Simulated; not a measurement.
**Scatterers in a linear Co chain**

Wanted: T(E), conductance and thermopower of the chain with each of a few defects.

Main program and level: unnamed code; DFT RPBE, plane waves, PAW; relaxation of a chain's period, in the first sound run; inputs show where later runs differ.

## Step 1: The structure

The cell holds 1 atom: 1 Co. Its edges and angles: a = 7.500 Å, b = 7.500 Å, c = 2.344 Å, α = 90.0°, β = 90.0°, γ = 90.0°. Vacuum lies along a and b. The structure's axis is c.

## Step 2: Relaxing the period

Band widths follow the bond lengths, so the chain is relaxed first. The atoms and the third cell vector are free; the box across stays fixed as vacuum. Moments are seeded so that a magnetic state can form if it lies lower. A Fermi-Dirac smearing is set since the result may be a metal. The pressure printed is a third of the stress's trace over the whole box, vacuum included; only the stress along the axis is relaxed.

input.yaml reads:

```yaml
crystal:
  lattice:
    - [7.5, 0.0, 0.0]
    - [0.0, 7.5, 0.0]
    - [0.0, 0.0, 2.3436]
  atoms:
    - { symbol: Co, position: [0.5, 0.5, 0.0], spin: 2.0 }
magnetization:
  spin_polarized: true
kpoints:
  mp_grid: { grid: [1, 1, 35] }
scf:
  occupations: { method: fermi_dirac, width: 0.05 }
hamiltonian:
  xc: rpbe
relax:
  cell: { fix: [a, b, alpha, beta, gamma] }
  max_steps: 60
```

Started as:

```sh
$ dft run input.yaml --threads 4 --pin off --max-ram 8192MiB --backend cpu --events-out ev --progress --plain --runs-dir out
```

Numbers of over 12 decimals in the logs are rounded to 6 here.

What it wrote:

```text
Engine: dft, x86_64-unknown-linux-gnu
Pseudopotentials: kind: paw
Pseudopotential: Co, paw, valence charge 17, recommended cutoff 420 eV (normal), Co.paw
Functional definition: RPBE
  parameter kappa = 0.804
  parameter beta = 0.066725
  exchange = rpbe_x(kappa = kappa, mu = beta*pi^2/3)
  correlation = pbe_c(beta = beta)
Crystal: 1 atoms, lattice volume = 131.827 Å³
Basis set: ecut = 420 eV, 2551 PW (Γ), exchange–correlation on 108×108×32 points (8 copies of the dense FFT grid, shifted against one another)
Bands: 14, of which v1, the nominal top of the filled ones, is band 9 counted from 1 (8 counted from 0)
Symmetry: 16 space group operations
Space group: P4/mmm (ITA 123), of the structure as read, at distance tolerance 5.1e-5 Å
Magnetic group: BNS 123.339 (UNI 999), of the structure as read, at distance tolerance 5.1e-5 Å
k-points: 18 of 35
Non-local potential: Co, projectors of the file, l = 0: 3, l = 1: 2, l = 2: 3, l = 3: 1
PAW form: soft (Blöchl's): semilocal exchange-correlation on the pseudo side does not see the compensation charge
PAW frozen core: Co, regenerated for the run's functional, and the local potential with it (the file was generated under x = pbe(κ = 0.804, μ = 0.219515), c = pbe(β = 0.066725))
PAW one-centre angular grid: Co, 590 points (default); XC on 64 Gauss nodes
Initial density: superposition of atomic densities (neutral atoms: chi_scale 0, normalization atom)
Starting moments: Σ|m| = 2 μB on 1 of 1 site
Initial wavefunctions: pseudopotential atomic-orbital guess
Functional: x = rpbe, c = pbe(β = 0.066725)
SCF iter   1: F=—  HF=-5127.176648 eV  |F-HF|=—  |Δ(HF+E_count)|=         —  Δρ=3.34e-2 (↑3.34e-2 ↓8.34e-3)  dr2=1.42e0  dr2_m=3.86e-1  M=2.318 μB ∫|m|=2.325 μB  β_m=0.30  ethr=3.10e-3  ⟨swp⟩=5.2  Hψ=2918  notcnv=0
Mixer restart at iter 1: flushing history
preconditioner: auto → LDOS  [metal: Δε(μ)=0.032 eV  Ē_g=6.140 eV  σ=0.050 eV  W_gap=0.16  n_scr=20 (ndim 8)  ℏωp=9.7 eV  f_vac=0.695  D(μ)=4.26/eV (n_scr^D=24)]
spin=Collinear: LDOS preconditioning applied to the charge; magnetization (m = ρ↑ − ρ↓) channel mixes plain (no charge-response kernel on spin).
SCF iter   2: F=—  HF=-5127.575009 eV  |F-HF|=—  |Δ(HF+E_count)|=   3.98e-1  Δρ=1.87e-2 (↑1.87e-2 ↓9.69e-3)  dr2=3.86e-1  dr2_m=2.15e-1  M=2.330 μB ∫|m|=2.345 μB  β_m=0.52  ethr=3.10e-3  ⟨swp⟩=2.3  Hψ=1145  notcnv=0  defer=7
SCF iter   3: F=—  HF=-5128.044018 eV  |F-HF|=—  |Δ(HF+E_count)|=   4.69e-1  Δρ=3.67e-3 (↑3.67e-3 ↓2.92e-3)  dr2=1.99e-2  dr2_m=1.02e-2  M=2.313 μB ∫|m|=2.348 μB  β_m=0.60  ethr=2.27e-3  ⟨swp⟩=3.0  Hψ=959  notcnv=0  defer=7
SCF iter   4: F=—  HF=-5128.496439 eV  |F-HF|=—  |Δ(HF+E_count)|=         —  Δρ=2.06e-2 (↑1.66e-3 ↓2.06e-2)  dr2=8.11e-2  dr2_m=1.31e-1  M=2.312 μB ∫|m|=2.342 μB  β_m=1.00  ethr=1.17e-4  ⟨swp⟩=2.7  Hψ=1075  notcnv=0  defer=7
Mixer restart at iter 4: flushing history
SCF iter   5: F=—  HF=-5128.261926 eV  |F-HF|=—  |Δ(HF+E_count)|=   2.35e-1  Δρ=1.14e-3 (↑1.14e-3 ↓9.79e-4)  dr2=4.72e-4  dr2_m=1.15e-3  M=2.309 μB ∫|m|=2.336 μB  β_m=0.60  ethr=2.94e-4  ⟨swp⟩=2.5  Hψ=1096  notcnv=0  defer=7
SCF iter   6: F=—  HF=-5128.262719 eV  |F-HF|=—  |Δ(HF+E_count)|=   7.93e-4  Δρ=6.05e-4 (↑5.59e-4 ↓6.05e-4)  dr2=1.28e-4  dr2_m=3.51e-4  M=2.309 μB ∫|m|=2.334 μB  β_m=0.80  ethr=2.78e-6  ⟨swp⟩=2.2  Hψ=1123  notcnv=0  defer=8
SCF iter   7: F=—  HF=-5128.263206 eV  |F-HF|=—  |Δ(HF+E_count)|=   4.86e-4  Δρ=2.06e-4 (↑2.06e-4 ↓1.83e-4)  dr2=9.98e-5  dr2_m=1.12e-6  M=2.310 μB ∫|m|=2.335 μB  β_m=0.69  ethr=7.55e-7  ⟨swp⟩=2.0  Hψ=1000  notcnv=0  defer=8
SCF iter   8: F=—  HF=-5128.263172 eV  |F-HF|=—  |Δ(HF+E_count)|=   3.40e-5  Δρ=5.94e-5 (↑3.12e-5 ↓5.94e-5)  dr2=2.18e-6  dr2_m=1.08e-6  M=2.309 μB ∫|m|=2.334 μB  β_m=0.81  ethr=5.87e-7  ⟨swp⟩=2.2  Hψ=870  notcnv=0  defer=8
SCF iter   9: F=—  HF=-5128.263174 eV  |F-HF|=—  |Δ(HF+E_count)|=   1.89e-6  Δρ=8.79e-6 (↑5.64e-6 ↓8.79e-6)  dr2=5.74e-8  dr2_m=2.25e-8  M=2.309 μB ∫|m|=2.334 μB  β_m=0.85  ethr=1.28e-8  ⟨swp⟩=2.5  Hψ=903  notcnv=0  defer=8
SCF iter  10: F=-5128.263173 eV  HF=-5128.263173 eV  |F-HF|=3.23e-8  |Δ(HF+E_count)|=   2.88e-8  Δρ=2.03e-6 (↑1.74e-6 ↓2.03e-6)  dr2=4.20e-9  dr2_m=2.01e-9  M=2.309 μB ∫|m|=2.334 μB  ethr=3.38e-10  ⟨swp⟩=2.3  Hψ=1852  notcnv=0
SCF 1 converged in 10 iterations: F = -5128.263173 eV  dr2 = 4.20e-9
  greatest PAW one-centre occupation: 1.003 electrons in one spin orbital (limit 2), on the Co atom at site 0 (counted from 0), in its partial waves of l = 1
relax step   1: F+E_penalty+E_count = -5128.26317346 eV  Δ(F+E_penalty+E_count) = +0.000e0 eV  max|allowed force component| = 0.000e0 eV/Å  Δτ_max = 0.0000 Å  P = -0.551 GPa  Ω = 131.827 Å³  fix = [a, b, alpha, beta, gamma]  reactions: a -0.165, b -0.165 GPa  (10 SCF iters, dr2 threshold 1.00e-7 eV, accepted)
Crystal: 1 atoms, lattice volume = 130.200 Å³
Basis set: ecut = 420 eV, 2527 PW (Γ), exchange–correlation on 108×108×32 points (8 copies of the dense FFT grid, shifted against one another)
Initial density: handed on by an earlier stage of this run
Starting moments: Σ|m| = 2 μB on 1 of 1 site; this step starts from the density that it was given
Initial wavefunctions: those handed on with the density
iter 1 solved again at ethr=1.71e-6 eV; its pass at ethr=3.10e-3 eV (dr2=2.91e-4 eV) is discarded
SCF iter   1: F=—  HF=-5128.274499 eV  |F-HF|=—  |Δ(HF+E_count)|=         —  Δρ=4.97e-4 (↑2.72e-4 ↓4.97e-4)  dr2=3.55e-4  dr2_m=5.21e-5  M=2.309 μB ∫|m|=2.332 μB  β_m=0.65  ethr=1.71e-6  ⟨swp⟩=2.2  Hψ=3404  notcnv=0
preconditioner: auto → LDOS  [metal: Δε(μ)=0.059 eV  Ē_g=6.114 eV  σ=0.050 eV  W_gap=0.27  n_scr=8 (ndim 8)  ℏωp=9.8 eV  f_vac=0.719  D(μ)=1.18/eV (n_scr^D=8)]
spin=Collinear: LDOS preconditioning applied to the charge; magnetization (m = ρ↑ − ρ↓) channel mixes plain (no charge-response kernel on spin).
SCF iter   2: F=—  HF=-5128.274608 eV  |F-HF|=—  |Δ(HF+E_count)|=   1.09e-4  Δρ=1.64e-4 (↑1.01e-4 ↓1.64e-4)  dr2=3.25e-5  dr2_m=7.28e-6  M=2.307 μB ∫|m|=2.329 μB  β_m=0.53  ethr=1.71e-6  ⟨swp⟩=2.0  Hψ=861  notcnv=0
SCF iter   3: F=—  HF=-5128.274683 eV  |F-HF|=—  |Δ(HF+E_count)|=   7.48e-5  Δρ=1.51e-4 (↑1.51e-4 ↓7.98e-5)  dr2=2.26e-5  dr2_m=7.30e-6  M=2.306 μB ∫|m|=2.329 μB  β_m=0.56  ethr=1.91e-7  ⟨swp⟩=2.0  Hψ=976  notcnv=0
SCF iter   4: F=—  HF=-5128.274710 eV  |F-HF|=—  |Δ(HF+E_count)|=   2.73e-5  Δρ=9.06e-5 (↑9.06e-5 ↓7.81e-5)  dr2=2.30e-6  dr2_m=6.69e-6  M=2.305 μB ∫|m|=2.328 μB  β_m=0.78  ethr=1.33e-7  ⟨swp⟩=2.1  Hψ=642  notcnv=0
[...]
preconditioner: auto → LDOS  [metal: Δε(μ)=0.091 eV  Ē_g=6.285 eV  σ=0.050 eV  W_gap=0.42  n_scr=20 (ndim 8)  ℏωp=9.9 eV  f_vac=0.718  D(μ)=1.13/eV (n_scr^D=8)]
spin=Collinear: LDOS preconditioning applied to the charge; magnetization (m = ρ↑ − ρ↓) channel mixes plain (no charge-response kernel on spin).
SCF iter   2: F=—  HF=-5128.282757 eV  |F-HF|=—  |Δ(HF+E_count)|=   3.11e-4  Δρ=5.36e-4 (↑3.52e-4 ↓5.36e-4)  dr2=6.02e-4  dr2_m=1.01e-4  M=2.287 μB ∫|m|=2.308 μB  β_m=0.65  ethr=4.91e-6  ⟨swp⟩=2.0  Hψ=571  notcnv=0
SCF iter   3: F=—  HF=-5128.283562 eV  |F-HF|=—  |Δ(HF+E_count)|=   8.05e-4  Δρ=3.12e-4 (↑3.12e-4 ↓1.83e-4)  dr2=8.64e-5  dr2_m=3.55e-5  M=2.280 μB ∫|m|=2.302 μB  β_m=0.73  ethr=3.54e-6  ⟨swp⟩=2.0  Hψ=864  notcnv=0
SCF iter   4: F=—  HF=-5128.283639 eV  |F-HF|=—  |Δ(HF+E_count)|=   7.71e-5  Δρ=1.85e-4 (↑6.01e-5 ↓1.85e-4)  dr2=2.85e-5  dr2_m=1.01e-5  M=2.274 μB ∫|m|=2.297 μB  β_m=0.85  ethr=5.09e-7  ⟨swp⟩=2.0  Hψ=957  notcnv=0
SCF iter   5: F=—  HF=-5128.283639 eV  |F-HF|=—  |Δ(HF+E_count)|=   4.21e-7  Δρ=2.67e-5 (↑1.31e-5 ↓2.67e-5)  dr2=9.08e-7  dr2_m=1.53e-7  M=2.274 μB ∫|m|=2.297 μB  β_m=0.92  ethr=1.68e-7  ⟨swp⟩=2.0  Hψ=835  notcnv=0
SCF iter   6: F=—  HF=-5128.283639 eV  |F-HF|=—  |Δ(HF+E_count)|=   2.21e-7  Δρ=2.64e-6 (↑2.64e-6 ↓2.49e-6)  dr2=7.58e-9  dr2_m=2.84e-9  M=2.274 μB ∫|m|=2.297 μB  β_m=0.96  ethr=5.34e-9  ⟨swp⟩=2.2  Hψ=915  notcnv=0
SCF iter   7: F=-5128.283639 eV  HF=-5128.283639 eV  |F-HF|=5.54e-8  |Δ(HF+E_count)|=   1.03e-8  Δρ=1.14e-6 (↑7.92e-7 ↓1.14e-6)  dr2=2.40e-9  dr2_m=2.27e-10  M=2.274 μB ∫|m|=2.297 μB  ethr=4.46e-11  ⟨swp⟩=1.8  Hψ=1682  notcnv=0
SCF 3 converged in 7 iterations: F = -5128.283639 eV  dr2 = 2.40e-9
relax step   3: F+E_penalty+E_count = -5128.28363931 eV  Δ(F+E_penalty+E_count) = -8.924e-3 eV  max|allowed force component| = 0.000e0 eV/Å  Δτ_max = 0.0000 Å  P = -0.051 GPa  Ω = 126.643 Å³  energy of the carried Pulay correction = +5.568e-4 eV  fix = [a, b, alpha, beta, gamma]  reactions: a -0.166, b -0.166 GPa  (7 SCF iters, dr2 threshold 1.00e-7 eV, accepted)
[...]
relax step   4: F+E_penalty+E_count = -5128.28386730 eV  Δ(F+E_penalty+E_count) = -2.280e-4 eV  max|allowed force component| = 0.000e0 eV/Å  Δτ_max = 0.0000 Å  P = -0.116 GPa  Ω = 127.225 Å³  energy of the carried Pulay correction = +4.932e-4 eV  fix = [a, b, alpha, beta, gamma]  reactions: a -0.166, b -0.166 GPa  (7 SCF iters, dr2 threshold 7.89e-8 eV, accepted)
Initial wavefunctions: pseudopotential atomic-orbital guess (no wavefunctions were taken with the density)
iter 1 solved again at ethr=1.67e-7 eV; its pass at ethr=3.10e-3 eV (dr2=2.84e-5 eV) is discarded
SCF iter   1: F=—  HF=-5128.283363 eV  |F-HF|=—  |Δ(HF+E_count)|=         —  Δρ=4.18e-5 (↑3.17e-5 ↓4.18e-5)  dr2=8.32e-7  dr2_m=1.58e-7  M=2.282 μB ∫|m|=2.305 μB  β_m=0.65  ethr=1.67e-7  ⟨swp⟩=3.1  Hψ=4322  notcnv=0
preconditioner: auto → LDOS  [metal: Δε(μ)=0.096 eV  Ē_g=6.254 eV  σ=0.050 eV  W_gap=0.45  n_scr=8 (ndim 8)  ℏωp=9.9 eV  f_vac=0.720  D(μ)=1.19/eV (n_scr^D=8)]
spin=Collinear: LDOS preconditioning applied to the charge; magnetization (m = ρ↑ − ρ↓) channel mixes plain (no charge-response kernel on spin).
SCF iter   2: F=—  HF=-5128.283365 eV  |F-HF|=—  |Δ(HF+E_count)|=   2.18e-6  Δρ=1.48e-5 (↑1.26e-5 ↓1.48e-5)  dr2=3.97e-7  dr2_m=1.94e-8  M=2.282 μB ∫|m|=2.305 μB  β_m=0.59  ethr=4.89e-9  ⟨swp⟩=2.5  Hψ=842  notcnv=0
SCF iter   3: F=—  HF=-5128.283365 eV  |F-HF|=—  |Δ(HF+E_count)|=   1.07e-7  Δρ=8.70e-6 (↑3.96e-6 ↓8.70e-6)  dr2=3.31e-8  dr2_m=1.13e-8  M=2.282 μB ∫|m|=2.304 μB  β_m=0.60  ethr=2.34e-9  ⟨swp⟩=2.0  Hψ=654  notcnv=0
SCF iter   4: F=—  HF=-5128.283365 eV  |F-HF|=—  |Δ(HF+E_count)|=   1.97e-7  Δρ=2.99e-6 (↑2.99e-6 ↓1.96e-6)  dr2=3.25e-9  dr2_m=6.23e-9  M=2.282 μB ∫|m|=2.304 μB  β_m=0.80  ethr=1.94e-10  ⟨swp⟩=2.0  Hψ=797  notcnv=0
SCF iter   5: F=—  HF=-5128.283365 eV  |F-HF|=—  |Δ(HF+E_count)|=   2.83e-8  Δρ=4.70e-7 (↑4.70e-7 ↓3.66e-7)  dr2=5.26e-11  dr2_m=1.82e-10  M=2.282 μB ∫|m|=2.304 μB  β_m=0.86  ethr=1.91e-11  ⟨swp⟩=2.0  Hψ=660  notcnv=0
SCF iter   6: F=—  HF=-5128.283365 eV  |F-HF|=—  |Δ(HF+E_count)|=   3.92e-9  Δρ=1.56e-7 (↑1.56e-7 ↓5.06e-8)  dr2=1.49e-11  dr2_m=9.86e-12  M=2.282 μB ∫|m|=2.304 μB  β_m=0.67  ethr=1.00e-12  ⟨swp⟩=2.3  Hψ=699  notcnv=0
SCF iter   7: F=—  HF=-5128.283365 eV  |F-HF|=—  |Δ(HF+E_count)|=  8.19e-12  Δρ=5.29e-8 (↑5.29e-8 ↓1.95e-8)  dr2=3.09e-12  dr2_m=6.70e-13  M=2.282 μB ∫|m|=2.304 μB  β_m=0.43  ethr=1.00e-12  ⟨swp⟩=1.6  Hψ=552  notcnv=0
SCF iter   8: F=-5128.283365 eV  HF=-5128.283365 eV  |F-HF|=2.27e-11  |Δ(HF+E_count)|=  7.28e-12  Δρ=2.07e-8 (↑7.35e-9 ↓2.07e-8)  dr2=2.89e-13  dr2_m=1.67e-13  M=2.282 μB ∫|m|=2.304 μB  ethr=1.00e-12  ⟨swp⟩=3.4  Hψ=1748  notcnv=0
SCF 5 converged in 8 iterations: F = -5128.283365 eV  dr2 = 2.89e-13
relax step   5: F+E_penalty+E_count = -5128.28336498 eV  Δ(F+E_penalty+E_count) = +5.023e-4 eV  max|allowed force component| = 0.000e0 eV/Å  Δτ_max = 0.0000 Å  P = -0.115 GPa  Ω = 127.225 Å³  fix = [a, b, alpha, beta, gamma]  reactions: a -0.165, b -0.165 GPa  stress off target by 1.42e-2 GPa on what of the cell is left free  SCF on the basis re-selected at this cell (its energy is not comparable with the rows above)  (8 SCF iters)
basis re-selected at this cell: Δ(F+E_penalty+E_count) = +5.023e-4 eV, ΔP = +0.001 GPa vs the last step (what re-selecting the basis moved, of the pressure what is left beyond the Pulay correction that the steps carried, after the strain that the cell walked since its last selection, with what the two solves' SCF thresholds leave and, on support functions, any second-order correction that the steps lacked; it is no measure of the basis error at this ecutwfc). This SCF's stress stands 1.42e-2 GPa from its target on what of the cell is left free (relax.cell.stress_tol is 5.00e-2 GPa) and its largest allowed force component is 0.00e0 eV/Å (relax.f_tol is 1.00e-2 eV/Å): [rest of the remark cut]
SCF converged after 8 iterations
Magnetization: 2.2816 μB (9.6408 up, 7.3592 down)
Absolute magnetization: 2.3044 μB (∫|ρ↑−ρ↓|, with the PAW one-centre terms)
Spin contamination: 0.0138 ħ² per cell (⟨S²⟩ above its minimum at these occupations)
Per-site moments (μB) at R_I (Å): [(2.097706, 0.932986)]
Free energy (F): -5128.283365 eV
Harris-Foulkes:  -5128.283365 eV  (|F-HF|=2.27e-11)
Internal energy: -5128.273539 eV  (E = F + TS)
E sigma→0 (E₀):  -5128.278452 eV
Entropy (-TS):   -0.009825 eV (-9.825 meV/atom)
Fermi energy:    -2.255510 eV
--- Per-component energies (eV) ---
  E_band       = -593.128679
  E_kinetic    = 449.874078
  E_local      = -7075.000108  (includes V_loc(G=0)·N_el)
  E_nonlocal   = 464.431580
  E_hartree    = 3134.520188
  E_xc         = -154.693494
  E_vxc        = -198.521507  (∫ρ·V_xc dr)
  E_paw        = -1528.382575  (= ΣΔE_a)
  E_vpaw       = -502.953142  (= ΣTr[D̂ρ^β])
  E_aug_tail   = 0.000096  (compensation charges beyond the density's cutoff)
  E_ewald      = -418.976986
  E_core_change = -0.046320  (= ΣΔE_core)
  E_smearing   = -0.009825  (= −TS)
  E_closure    = 0.000000  (closes the sum)
  Σ components = -5128.283365   (vs F -5128.283365, Δ=0.00e0)
--- Forces (eV/Å), atoms counted from 1 ---
  atom   1  Co     0.00000000     0.00000000     0.00000000
  max |Σ_I F_I| component: 1.51e-28 eV/Å
--- Stress (GPa, compression-positive) ---
       -0.164864       0.000000       0.000000
        0.000000      -0.164864       0.000000
        0.000000       0.000000      -0.014216
  P = ⅓ Tr σ = -0.1146 GPa (-1.146 kbar)
--- Relaxed structure (4 steps of the walk, 4 accepted, 1 SCFs on fresh bases) ---
  F+E_penalty+E_count = -5128.28336498 eV   max|allowed force component| = 0.000e0 eV/Å   (the final SCF, on the basis selected at the relaxed cell)
  cell:  # Å, volume = 127.2253 Å³
    - [7.5, 0.0, 0.0]
    - [0.0, 7.5, 0.0]
    - [0.0, 0.0, 2.261783]
  atoms:
    - { symbol: Co, position: [0.5, 0.5, 0.0] }
```

Elapsed: 19 s, on 4 threads of Intel Xeon Platinum 8259CL at 2.50GHz (Skylake/Cascade Lake), shared host; peak memory 0.48 GiB.

The steps of the relaxation:

| step | energy less that of the first step (eV) | largest force component (eV/Å) | pressure (GPa) | volume (Å³) |
| --- | --- | --- | --- | --- |
| 1 | 0.0000 | 0.0000 | -0.55 | 131.83 |
| 2 | -0.0115 | 0.0000 | -0.41 | 130.20 |
| 3 | -0.0205 | 0.0000 | -0.05 | 126.64 |
| 4 | -0.0207 | 0.0000 | -0.12 | 127.23 |
| 5* | -0.0202 | 0.0000 | -0.11 | 127.23 |

Relaxation steps marked * repeat the geometry before them on a plane-wave basis chosen anew for their cell, so energy and pressure can jump there.

| cell as run | before | after | change |
| --- | --- | --- | --- |
| c (Å) | 2.344 | 2.262 | -3.5 % |

The relaxed structure:

```cif
data_structure
_symmetry_space_group_name_H-M 'P 1'
_symmetry_Int_Tables_number 1
_cell_length_a 7.5000
_cell_length_b 7.5000
_cell_length_c 2.2618
_cell_angle_alpha 90.000
_cell_angle_beta 90.000
_cell_angle_gamma 90.000
_cell_volume 127.23
loop_
_atom_site_label
_atom_site_type_symbol
_atom_site_fract_x
_atom_site_fract_y
_atom_site_fract_z
_atom_site_occupancy
Co1 Co 0.50000 0.50000 0.00000 1
```

Numbers from this step:

```yaml
energy_at_zero_smearing: -5128.2785 eV
total_moment: 2.282 μB
absolute_moment: 2.304 μB
cell_length_along_the_wire: 2.262 Å
```

Site moment by atom:

| atom | site moment (μB) |
| --- | --- |
| Co1 | 2.10 |

The cell's length comes to 2.262 Å with an absolute moment of 2.30 μB a cell.

[end of part 1 of 6]

[Logs are printed without paths, hosts, clocks, repeated set-up lines and the standing remarks that a program may print on its own settings, such as how far it seeks lower states.]

[Hosts, paths, dates, database ids (printed as entryN), source tags and the programs' standing remarks are cut or masked in the printed files.]
